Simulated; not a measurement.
# Simulated STM of 1T-NiI2, 3 layers, AA

Wanted: filled- and empty-state images of 1T-NiI2, 3 layers, AA.

Main program and level: unnamed code; plane-wave DFT, PBE-D4, built-in PAW, in the first sound run; inputs show where later runs differ.

Most raw output is cut from this account.

## Step 1: The starting structure

The cell holds 9 atoms: 6 I and 3 Ni. Cell: a = 3.970 Å, b = 3.970 Å, c = 58.610 Å, α = 90.0°, β = 90.0°, γ = 120.0°. Vacuum lies along c.

## Step 2: Relaxing the slab

The starting cell is a guess, so the in-plane lattice and the atoms are relaxed first, with the slab cut off from its images along the normal.

Input file input.yaml:

```yaml
crystal:
  lattice:
    - [3.97, 0.0, 0.0]
    - [-1.985, 3.438120853, 0.0]
    - [0.0, 0.0, 58.6102693458]
  atoms:
    - { symbol: I, position: [0.6666666667, 0.3333333333, 0.3821855837] }
    - { symbol: Ni, position: [0.0, 0.0, 0.4026890138], spin: 2.0 }
    - { symbol: I, position: [0.3333333333, 0.6666666667, 0.4231924438] }
    - { symbol: I, position: [0.6666666667, 0.3333333333, 0.47949657] }
    - { symbol: Ni, position: [0.0, 0.0, 0.5], spin: -2.0 }
    - { symbol: I, position: [0.3333333333, 0.6666666667, 0.52050343] }
    - { symbol: I, position: [0.6666666667, 0.3333333333, 0.5768075562] }
    - { symbol: Ni, position: [0.0, 0.0, 0.5973109862], spin: 2.0 }
    - { symbol: I, position: [0.3333333333, 0.6666666667, 0.6178144163] }
  periodic: [true, true, false]
magnetization:
  spin_polarized: true
kpoints:
  mp_grid: { grid: [8, 8, 1] }
hamiltonian:
  xc: pbe
  dispersion: d4
scf:
  occupations: { method: fermi_dirac, width: 0.05 }
  convergence: { dr2_threshold: 1.0e-09 }
relax:
  f_tol: 0.015
  max_steps: 90
  cell: {}
output:
  write_potential: true
  write_density: true
  volumetric_format: npy
```

On the command line:

```console
dft run input.yaml --threads 4 --pin off --max-ram 12288MiB --backend cpu --events-out ev --progress --plain --runs-dir out
```

Run time: 5 min. Hardware: 4 threads of Arm Neoverse V2, shared host; peak memory 2.6 GiB; 20 min of CPU time.

The steps of the relaxation:

| step | energy less that of the first step (eV) | largest force component (eV/Å) | volume (Å³) |
| --- | --- | --- | --- |
| 1 | 0.0000 | 2.7102 | 799.99 |
| 2 | -1.7800 | 0.6380 | 805.37 |
| 3 | -1.9353 | 0.2197 | 797.55 |
| 4 | -2.0000 | 0.0440 | 788.20 |
| 5 | -2.0301 | 0.0338 | 778.44 |
| 6 | -2.0344 | 0.0172 | 774.50 |
| 7 | -2.0345 | 0.0124 | 773.88 |
| 8* | -2.0328 | 0.0124 | 773.88 |

Relaxation steps marked * repeat the geometry before them on a plane-wave basis chosen anew for their cell, so energy and pressure can jump there.

Forces are held to the 12 operations that the run works with; a distortion that breaks them can't arise in this run.

| cell as run | before | after | change |
| --- | --- | --- | --- |
| a (Å) | 3.970 | 3.905 | -1.6 % |
| b (Å) | 3.970 | 3.905 | -1.6 % |

The atoms that moved most (Å, along periodic axes as changes of fractional coordinates times the final cell, across vacuum about the mean position):

| atom | dx | dy | dz | length |
| --- | --- | --- | --- | --- |
| I1 | 0.000 | 0.000 | -0.864 | 0.864 |
| I9 | 0.000 | 0.000 | 0.864 | 0.864 |
| Ni8 | 0.000 | 0.000 | 0.554 | 0.554 |
| Ni2 | 0.000 | 0.000 | -0.554 | 0.554 |
| I4 | 0.000 | 0.000 | -0.299 | 0.299 |
| I6 | 0.000 | 0.000 | 0.299 | 0.299 |
| I3 | 0.000 | 0.000 | -0.252 | 0.252 |
| I7 | 0.000 | 0.000 | 0.252 | 0.252 |

Numbers from this step:

| Property | Result |
| --- | --- |
| energy at zero smearing | -62600.9387 eV |
| total moment | 1.992 μB |

Site moment by atom:

| atom | site moment (μB) |
| --- | --- |
| I1 | 0.22 |
| Ni2 | 1.23 |
| I3 | 0.21 |
| I4 | -0.20 |
| Ni5 | -1.20 |
| I6 | -0.20 |
| I7 | 0.21 |
| Ni8 | 1.23 |
| I9 | 0.22 |

The lattice constant a goes from 3.970 to 3.905 Å.

## Step 3: Images and spectra

This step: plane-wave DFT, PBE-D4, built-in PAW; Tersoff-Hamann images.

In the Tersoff-Hamann model the current follows the density of the states between the Fermi level and the bias, at the tip's place. That density is a faint tail, so the mesh is dense, empty bands are added and converged tightly, and narrow windows give the spectrum.

The cell differs from the one that the last finished run ended in (c 58.610 → 32.538 Å).

Input file input.yaml:

```yaml
crystal:
  lattice:
    - [3.9046765168, 0.0, 0.0]
    - [-1.9523382584, 3.3815490571, 0.0]
    - [0.0, 0.0, 32.5382235525]
  atoms:
    - { symbol: I, position: [0.6666666667, 0.3333333333, 0.2612312251], spin: 0.22 }
    - { symbol: Ni, position: [0.0, 0.0, 0.3076835635], spin: 1.23 }
    - { symbol: I, position: [0.3333333333, 0.6666666667, 0.3539161678], spin: 0.21 }
    - { symbol: I, position: [0.6666666667, 0.3333333333, 0.4538786545], spin: -0.2 }
    - { symbol: Ni, position: [0.0, 0.0, 0.5], spin: -1.2 }
    - { symbol: I, position: [0.3333333333, 0.6666666667, 0.5461213455], spin: -0.2 }
    - { symbol: I, position: [0.6666666667, 0.3333333333, 0.6460838322], spin: 0.21 }
    - { symbol: Ni, position: [0.0, 0.0, 0.6923164365], spin: 1.23 }
    - { symbol: I, position: [0.3333333333, 0.6666666667, 0.7387687749], spin: 0.22 }
magnetization:
  spin_polarized: true
kpoints:
  mp_grid: { grid: [18, 18, 1] }
hamiltonian:
  xc: pbe
  dispersion: d4
scf:
  occupations: { method: fermi_dirac, width: 0.05 }
  convergence: { dr2_threshold: 1.0e-09 }
  n_extra_bands: 16
efield:
  axis: 3
  dipole_correction: true
  ramp_position: 0.97
  ramp_width: 0.06
output:
  band_densities:
    - { e_range: [-1.2, 0] }
    - { e_range: [-2.0, 0] }
    - { e_range: [-2.8, 0] }
    - { e_range: [0, 1.2] }
    - { e_range: [0, 2.0] }
    - { e_range: [0, 2.8] }
    - { e_range: [-3.0, -2.8] }
    - { e_range: [-2.8, -2.6] }
    - { e_range: [-2.6, -2.4] }
    - { e_range: [-2.4, -2.2] }
    - { e_range: [-2.2, -2.0] }
    - { e_range: [-2.0, -1.8] }
    - { e_range: [-1.8, -1.6] }
    - { e_range: [-1.6, -1.4] }
    - { e_range: [-1.4, -1.2] }
    - { e_range: [-1.2, -1.0] }
    - { e_range: [-1.0, -0.8] }
    - { e_range: [-0.8, -0.6] }
    - { e_range: [-0.6, -0.4] }
    - { e_range: [-0.4, -0.2] }
    - { e_range: [-0.2, 0.0] }
    - { e_range: [0.0, 0.2] }
    - { e_range: [0.2, 0.4] }
    - { e_range: [0.4, 0.6] }
    - { e_range: [0.6, 0.8] }
    - { e_range: [0.8, 1.0] }
    - { e_range: [1.0, 1.2] }
    - { e_range: [1.2, 1.4] }
    - { e_range: [1.4, 1.6] }
    - { e_range: [1.6, 1.8] }
    - { e_range: [1.8, 2.0] }
    - { e_range: [2.0, 2.2] }
    - { e_range: [2.2, 2.4] }
    - { e_range: [2.4, 2.6] }
    - { e_range: [2.6, 2.8] }
    - { e_range: [2.8, 3.0] }
  band_residual_tolerance: 0.0001
  dos: { projected: true, e_range: [-5, 4] }
  write_potential: true
  write_density: true
  volumetric_format: npy
```

It took 3 min on 4 threads; peak memory 3.3 GiB; 12 min of CPU time.

This step gave:

```
energy at zero smearing  : -62600.9427 eV
total moment             : 1.994 μB
dipole along the normal  : 1.56e-8 e·Å
decay constant at -1.2 V : 1.337 Å⁻¹
decay constant at -2 V   : 1.340 Å⁻¹
decay constant at -2.8 V : 1.370 Å⁻¹
decay constant at +1.2 V : 1.227 Å⁻¹
decay constant at +2 V   : 1.227 Å⁻¹
decay constant at +2.8 V : 1.216 Å⁻¹
```

Tip height over the top atom over a1 and a2. Constant current at the density 1.560e-06 e/Å^3, sample bias +1.2 V, tip polarisation 0.4 along the up spin.

Values in Å, 12 rows by 16 columns, each cell a mean:
```
4.46 4.47 4.48 4.50 4.51 4.53 4.54 4.54 4.54 4.53 4.52 4.51 4.49 4.47 4.46 4.45
4.47 4.49 4.51 4.53 4.55 4.56 4.57 4.57 4.56 4.55 4.53 4.51 4.49 4.47 4.46 4.46
4.49 4.51 4.53 4.56 4.58 4.59 4.59 4.59 4.57 4.56 4.53 4.51 4.48 4.47 4.46 4.47
4.50 4.53 4.55 4.58 4.59 4.60 4.60 4.59 4.57 4.55 4.52 4.49 4.47 4.46 4.46 4.48
4.51 4.54 4.57 4.59 4.59 4.60 4.59 4.57 4.55 4.52 4.49 4.47 4.45 4.45 4.46 4.48
4.52 4.55 4.57 4.58 4.58 4.58 4.57 4.54 4.52 4.49 4.46 4.44 4.44 4.44 4.46 4.49
4.52 4.54 4.55 4.56 4.56 4.55 4.53 4.51 4.48 4.45 4.43 4.42 4.42 4.44 4.46 4.49
4.51 4.52 4.53 4.53 4.53 4.51 4.49 4.47 4.45 4.43 4.41 4.41 4.42 4.44 4.46 4.49
4.49 4.50 4.50 4.50 4.49 4.48 4.46 4.44 4.43 4.42 4.42 4.42 4.43 4.45 4.46 4.48
4.47 4.48 4.48 4.47 4.47 4.46 4.45 4.44 4.44 4.43 4.43 4.44 4.44 4.45 4.46 4.47
4.46 4.46 4.46 4.46 4.46 4.46 4.46 4.47 4.47 4.47 4.46 4.46 4.46 4.46 4.46 4.46
4.45 4.46 4.46 4.47 4.48 4.49 4.50 4.50 4.50 4.50 4.50 4.49 4.48 4.47 4.46 4.46
```
Columns: a1 from 0 to 0.963; rows upwards: a2 from 0 to 0.963.

Tip height over the top atom over a1 and a2. Constant current at the density 1.071e-04 e/Å^3, sample bias +2.8 V.

Values in Å, 12 rows by 16 columns, each cell a mean:
```
2.83 2.86 2.91 2.97 3.01 3.05 3.07 3.08 3.08 3.06 3.03 2.99 2.95 2.89 2.85 2.82
2.88 2.93 2.98 3.04 3.08 3.11 3.12 3.12 3.11 3.09 3.05 3.00 2.95 2.89 2.86 2.85
2.94 3.00 3.05 3.09 3.13 3.15 3.15 3.15 3.13 3.09 3.05 3.00 2.94 2.90 2.88 2.90
3.00 3.05 3.09 3.13 3.16 3.17 3.16 3.15 3.12 3.08 3.03 2.98 2.93 2.90 2.91 2.94
3.04 3.08 3.12 3.15 3.16 3.16 3.15 3.13 3.09 3.05 3.00 2.95 2.92 2.91 2.94 2.98
3.05 3.09 3.12 3.14 3.14 3.14 3.12 3.09 3.05 3.00 2.96 2.92 2.91 2.92 2.96 3.00
3.04 3.07 3.09 3.10 3.10 3.09 3.06 3.03 2.99 2.95 2.91 2.90 2.90 2.93 2.96 3.00
3.02 3.03 3.05 3.05 3.04 3.02 3.00 2.97 2.94 2.91 2.89 2.88 2.90 2.92 2.96 2.99
2.97 2.97 2.98 2.97 2.96 2.95 2.94 2.92 2.90 2.89 2.89 2.89 2.90 2.92 2.93 2.95
2.90 2.90 2.90 2.91 2.91 2.91 2.91 2.92 2.92 2.92 2.92 2.92 2.91 2.91 2.91 2.90
2.85 2.84 2.85 2.87 2.90 2.92 2.94 2.96 2.97 2.97 2.96 2.94 2.92 2.90 2.88 2.86
2.81 2.83 2.86 2.90 2.94 2.97 3.00 3.02 3.02 3.02 3.00 2.97 2.94 2.89 2.85 2.82
```
Columns: a1 from 0 to 0.963; rows upwards: a2 from 0 to 0.963.

Tip height over the top atom over a1 and a2. Constant current at the density 5.097e-06 e/Å^3, sample bias -2.8 V.

Values in Å, 12 rows by 16 columns, each cell a mean:
```
4.41 4.43 4.45 4.48 4.51 4.53 4.55 4.55 4.55 4.54 4.52 4.50 4.47 4.44 4.42 4.41
4.44 4.46 4.49 4.53 4.56 4.57 4.59 4.59 4.58 4.56 4.54 4.50 4.47 4.44 4.42 4.42
4.47 4.50 4.54 4.57 4.59 4.61 4.61 4.61 4.59 4.57 4.53 4.50 4.47 4.44 4.43 4.44
4.50 4.53 4.57 4.60 4.61 4.62 4.62 4.61 4.59 4.56 4.52 4.49 4.46 4.44 4.45 4.46
4.52 4.56 4.58 4.61 4.62 4.62 4.61 4.59 4.56 4.53 4.49 4.46 4.44 4.44 4.46 4.49
4.53 4.56 4.58 4.60 4.60 4.60 4.58 4.56 4.53 4.50 4.46 4.44 4.43 4.44 4.47 4.50
4.53 4.55 4.57 4.57 4.57 4.56 4.54 4.52 4.49 4.46 4.44 4.42 4.43 4.44 4.47 4.50
4.51 4.52 4.53 4.53 4.53 4.52 4.50 4.47 4.45 4.43 4.42 4.42 4.42 4.44 4.46 4.49
4.48 4.49 4.49 4.49 4.48 4.47 4.46 4.44 4.43 4.42 4.42 4.42 4.43 4.44 4.46 4.47
4.45 4.45 4.45 4.45 4.45 4.44 4.44 4.44 4.44 4.44 4.44 4.44 4.44 4.44 4.44 4.44
4.42 4.42 4.42 4.43 4.44 4.45 4.46 4.47 4.47 4.47 4.47 4.46 4.45 4.44 4.43 4.42
4.40 4.41 4.42 4.44 4.46 4.48 4.50 4.51 4.51 4.51 4.50 4.48 4.46 4.44 4.42 4.41
```
Columns: a1 from 0 to 0.963; rows upwards: a2 from 0 to 0.963.

Tip height over the top atom over a1 and a2. Constant current at the density 2.683e-04 e/Å^3, sample bias -2 V, tip polarisation 0.4 along the up spin.

Values in Å, 12 rows by 16 columns, each cell a mean:
```
2.75 2.81 2.88 2.95 3.02 3.06 3.09 3.11 3.10 3.08 3.04 2.99 2.93 2.85 2.78 2.74
2.83 2.90 2.98 3.06 3.11 3.15 3.17 3.17 3.15 3.12 3.07 3.01 2.93 2.85 2.79 2.78
2.92 3.00 3.07 3.13 3.18 3.20 3.21 3.20 3.18 3.13 3.07 3.00 2.91 2.84 2.82 2.84
2.99 3.07 3.13 3.18 3.22 3.23 3.23 3.21 3.17 3.11 3.04 2.96 2.89 2.84 2.85 2.91
3.04 3.11 3.16 3.20 3.22 3.22 3.21 3.18 3.13 3.06 2.98 2.91 2.85 2.84 2.89 2.96
3.06 3.12 3.16 3.19 3.20 3.19 3.16 3.12 3.06 2.98 2.91 2.84 2.82 2.85 2.91 2.98
3.05 3.10 3.13 3.14 3.14 3.12 3.08 3.03 2.97 2.89 2.83 2.79 2.80 2.85 2.92 2.99
3.02 3.05 3.07 3.07 3.06 3.03 2.98 2.93 2.87 2.81 2.77 2.76 2.79 2.85 2.91 2.96
2.95 2.96 2.97 2.96 2.95 2.92 2.88 2.84 2.81 2.78 2.77 2.78 2.81 2.84 2.88 2.92
2.86 2.87 2.87 2.86 2.85 2.85 2.84 2.84 2.84 2.83 2.83 2.83 2.83 2.84 2.84 2.85
2.78 2.78 2.79 2.81 2.84 2.86 2.89 2.91 2.92 2.92 2.91 2.89 2.87 2.84 2.81 2.79
2.73 2.75 2.79 2.85 2.90 2.95 2.99 3.01 3.02 3.01 2.99 2.95 2.90 2.84 2.79 2.75
```
Columns: a1 from 0 to 0.963; rows upwards: a2 from 0 to 0.963.

Density over a1 and a2. Constant height 4.5 Å over the top atom, sample bias -2.8 V, tip polarisation 0.4 along the up spin.

Values in units of 1e-6 e/Å³, 12 rows by 16 columns, each cell a mean:
```
4.4 4.6 4.9 5.3 5.7 6.0 6.3 6.4 6.4 6.2 5.9 5.5 5.1 4.8 4.5 4.4
4.7 5.0 5.4 6.0 6.4 6.8 7.0 7.1 6.9 6.6 6.1 5.6 5.1 4.8 4.6 4.5
5.1 5.6 6.1 6.7 7.2 7.5 7.6 7.5 7.1 6.7 6.1 5.5 5.1 4.7 4.7 4.8
5.5 6.1 6.7 7.2 7.6 7.8 7.8 7.5 7.0 6.5 5.8 5.3 4.9 4.7 4.8 5.0
5.9 6.4 7.0 7.5 7.7 7.7 7.5 7.1 6.6 6.0 5.4 5.0 4.8 4.7 4.9 5.3
6.0 6.5 7.0 7.3 7.4 7.3 7.0 6.5 6.0 5.5 5.0 4.7 4.6 4.7 5.0 5.4
5.9 6.3 6.6 6.8 6.7 6.5 6.2 5.8 5.3 4.9 4.6 4.5 4.5 4.7 5.1 5.5
5.7 5.9 6.1 6.1 6.0 5.8 5.5 5.1 4.8 4.6 4.4 4.4 4.5 4.7 5.0 5.3
5.2 5.3 5.4 5.3 5.2 5.1 4.9 4.7 4.6 4.5 4.4 4.5 4.6 4.7 4.9 5.1
4.8 4.8 4.8 4.8 4.8 4.8 4.7 4.7 4.7 4.7 4.7 4.7 4.7 4.7 4.8 4.8
4.5 4.5 4.5 4.6 4.7 4.8 4.9 5.0 5.1 5.1 5.0 5.0 4.9 4.7 4.6 4.6
4.4 4.4 4.5 4.8 5.0 5.3 5.5 5.6 5.7 5.6 5.5 5.3 5.0 4.7 4.5 4.4
```
Columns: a1 from 0 to 0.963; rows upwards: a2 from 0 to 0.963.

The local density of states 4 A over the top atom by energy, zero at the Fermi level of the run, which the smearing sets inside the gap; values in e/(Å³ eV):

| energy (eV) | mean over the cell | over I (atom 9) | over Ni (atom 8) |
| --- | --- | --- | --- |
| -2.90 | 2.6e-6 | 4.6e-6 | 1.4e-6 |
| -2.70 | 2.9e-6 | 6.0e-6 | 1.0e-6 |
| -2.30 | 3.8e-6 | 8.1e-6 | 1.6e-6 |
| -2.10 | 6.6e-6 | 1.2e-5 | 3.9e-6 |
| -1.70 | 1.4e-5 | 1.9e-5 | 1.0e-5 |
| -1.50 | 1.0e-5 | 1.5e-5 | 7.3e-6 |
| -1.30 | 8.5e-6 | 1.2e-5 | 6.3e-6 |
| -0.90 | 1.2e-5 | 1.8e-5 | 9.0e-6 |
| -0.70 | 1.6e-5 | 2.9e-5 | 1.2e-5 |
| -0.50 | 1.9e-6 | 2.6e-6 | 1.5e-6 |
| -0.10 | 3.6e-9 | 9.2e-19 | 3.1e-19 |
| 0.10 | 1.8e-7 | 1.8e-7 | 1.2e-7 |
| 0.50 | 1.9e-5 | 3.2e-5 | 1.6e-5 |
| 0.70 | 2.9e-6 | 4.1e-6 | 2.6e-6 |
| 0.90 | 5.9e-8 | 4.1e-8 | 3.9e-8 |
| 1.30 | 0 | 0 | 0 |
| 1.50 | 0 | 0 | 0 |
| 1.70 | 0 | 0 | 0 |
| 2.10 | 0 | 0 | 0 |
| 2.30 | 0 | 0 | 0 |
| 2.70 | 5.6e-6 | 1.6e-6 | 4.0e-6 |
| 2.90 | 1.3e-5 | 4.2e-6 | 1.0e-5 |

The spin polarisation of the vacuum states at 4 A by energy, zero at the Fermi level of the run, which the smearing sets inside the gap:

| energy (eV) | mean over the cell | over I (atom 9) | over Ni (atom 8) |
| --- | --- | --- | --- |
| -2.90 | -0.414 | -0.303 | -0.667 |
| -2.70 | -0.303 | -0.267 | -0.587 |
| -2.30 | -0.325 | -0.433 | -0.132 |
| -2.10 | 0.109 | 0.0420 | 0.202 |
| -1.70 | 0.472 | 0.441 | 0.491 |
| -1.50 | 0.0294 | -0.124 | 0.163 |
| -1.30 | -0.452 | -0.515 | -0.445 |
| -0.90 | 0.806 | 0.846 | 0.796 |
| -0.70 | 0.917 | 0.938 | 0.923 |
| -0.50 | 0.539 | 0.527 | 0.566 |
| -0.10 | 0.980 | - | - |
| 0.10 | -1 | -1 | -1 |
| 0.50 | -0.898 | -0.900 | -0.911 |
| 0.70 | -0.931 | -0.939 | -0.926 |
| 0.90 | -0.826 | -0.681 | -0.768 |
| 1.30 | - | - | - |
| 1.50 | - | - | - |
| 1.70 | - | - | - |
| 2.10 | - | - | - |
| 2.30 | - | - | - |
| 2.70 | 0.881 | 0.958 | 0.761 |
| 2.90 | 0.548 | 0.502 | 0.547 |

States from -1.2 to 0 eV. Table of planar mean of the window's density by height over the top atom:

| height over the top atom (Å) | planar mean of the window's density (e/Å³) |
| --- | --- |
| 1.50 | 0.00602 |
| 1.75 | 0.00324 |
| 2.00 | 0.00171 |
| 2.25 | 9.0e-4 |
| 2.50 | 4.7e-4 |
| 2.75 | 2.4e-4 |
| 3.00 | 1.3e-4 |
| 3.25 | 6.5e-5 |
| 3.50 | 3.4e-5 |
| 3.75 | 1.7e-5 |
| 4.00 | 8.9e-6 |
| 4.25 | 4.5e-6 |
| 4.50 | 2.3e-6 |
| 4.75 | 1.2e-6 |
| 5.00 | 6.0e-7 |
| 5.25 | 3.1e-7 |
| 5.50 | 1.6e-7 |
| 5.75 | 8.1e-8 |
| 6.00 | 4.1e-8 |
| 6.25 | 2.1e-8 |
| 6.50 | 1.1e-8 |
| 6.75 | 5.6e-9 |
| 7.00 | 2.9e-9 |

Projected DOS per atom over height of the atomic layer and energy from the Fermi level. Layers: I Ni I I Ni I I Ni I from below.

Ten even steps from '0' (0.00 states/eV) to '9' (3.89 states/eV), each cell a mean:
```
010010010
010010010
000000000
000000000
000000000
000000000
000000000
000000000
151262151
000000000
101101101
233333332
291181192
191191191
282292282
272262272
444343444
322323223
232222232
242242242
312212213
213303312
```
Columns: height of the atomic layer (Å) from 8.5 to 24.0 (not evenly spaced); rows upwards: energy from the Fermi level (eV) from -4.97 to 3.92.

Spin density in the ca plane at fractional y = 0.000, with atoms of Ni within 0.2 Å of it.

Values in e/Å³, 6 rows by 16 columns, each cell a mean:
```
 0.0  0.0  0.0  0.0  0.0  0.0  0.0  0.0  0.6  0.4  0.0  0.0  0.0  0.0 -0.2 -0.7
 0.0  0.0  0.0  0.0  0.0  0.0  0.0  0.0  0.0  0.0  0.0  0.0  0.0  0.0  0.0  0.0
 0.0  0.0  0.0  0.0  0.0  0.0  0.0  0.0  0.0  0.0  0.0  0.0  0.0  0.0  0.0  0.0
 0.0  0.0  0.0  0.0  0.0  0.0  0.0  0.0  0.0  0.0  0.0  0.0  0.0  0.0  0.0  0.0
 0.0  0.0  0.0  0.0  0.0  0.0  0.0  0.0  0.0  0.0  0.0  0.0  0.0  0.0  0.0  0.0
 0.0  0.0  0.0  0.0  0.0  0.0  0.0  0.0  1.1  0.7  0.0  0.0  0.0  0.0 -0.3 -1.4
```
Columns run along c (16.0 Å, from fractional 0.04 to 0.53 of the cell), rows up along a (3.9 Å). Atoms in or near the plane, at fractional coordinates: Ni at (0.31, 0.00), Ni at (0.50, 0.00).

Band density in the ca plane at fractional y = 0.000, with atoms of Ni within 0.2 Å of it.

Ten steps, logarithmic in the rise over the least value, from '0' (0.0 Å⁻³) to '9' (3.6 Å⁻³), each cell a mean:
```
00000000000000000000002687300000000000026874
00000000000000000000001343100000000000012331
00000000000000000001100010001100000001000100
00000000000000000011110000011110000111110000
00000000000000000011211000112111000112110000
00000000000000000011111000111110000111110000
00000000000000000011110000011110000011100000
00000000000000000000000121000000000000001211
00000000000000000000002565200000000000014653
00000000000000000000003798310000000000026994
```
Columns run along c (16.0 Å, from fractional 0.04 to 0.53 of the cell), rows up along a (3.9 Å). Atoms in or near the plane, at fractional coordinates: Ni at (0.31, 0.00), Ni at (0.50, 0.00).

Band density in the ca plane at fractional y = 0.000, with atoms of Ni within 0.2 Å of it.

Ten steps, logarithmic in the rise over the least value, from '0' (0 Å⁻³) to '9' (11 Å⁻³), each cell a mean:
```
00000000000000000000013687310000000000026874
00000000000000000000001343100000000000012431
00000000000000000000000111000000000000000110
00000000000000000000100000000000000000000000
00000000000000000001110000011100000011100000
00000000000000000001110000001100000001100000
00000000000000000000000000000000000000000000
00000000000000000000000121100000000000001221
00000000000000000000002465200000000000014653
00000000000000000000014898410000000000037995
```
Columns run along c (16.0 Å, from fractional 0.04 to 0.53 of the cell), rows up along a (3.9 Å). Atoms in or near the plane, at fractional coordinates: Ni at (0.31, 0.00), Ni at (0.50, 0.00).

Over the biases and setpoints the corrugation runs from 0.12 to 0.60 Å.

(Part 1 of 3 ends here.)

[Logs are printed without paths, hosts, clocks, repeated set-up lines and the standing remarks that a program may print on its own settings, such as how far it seeks lower states.]

[Hosts, paths, dates, database ids (printed as entryN), source tags and the programs' standing remarks are cut or masked in the printed files.]
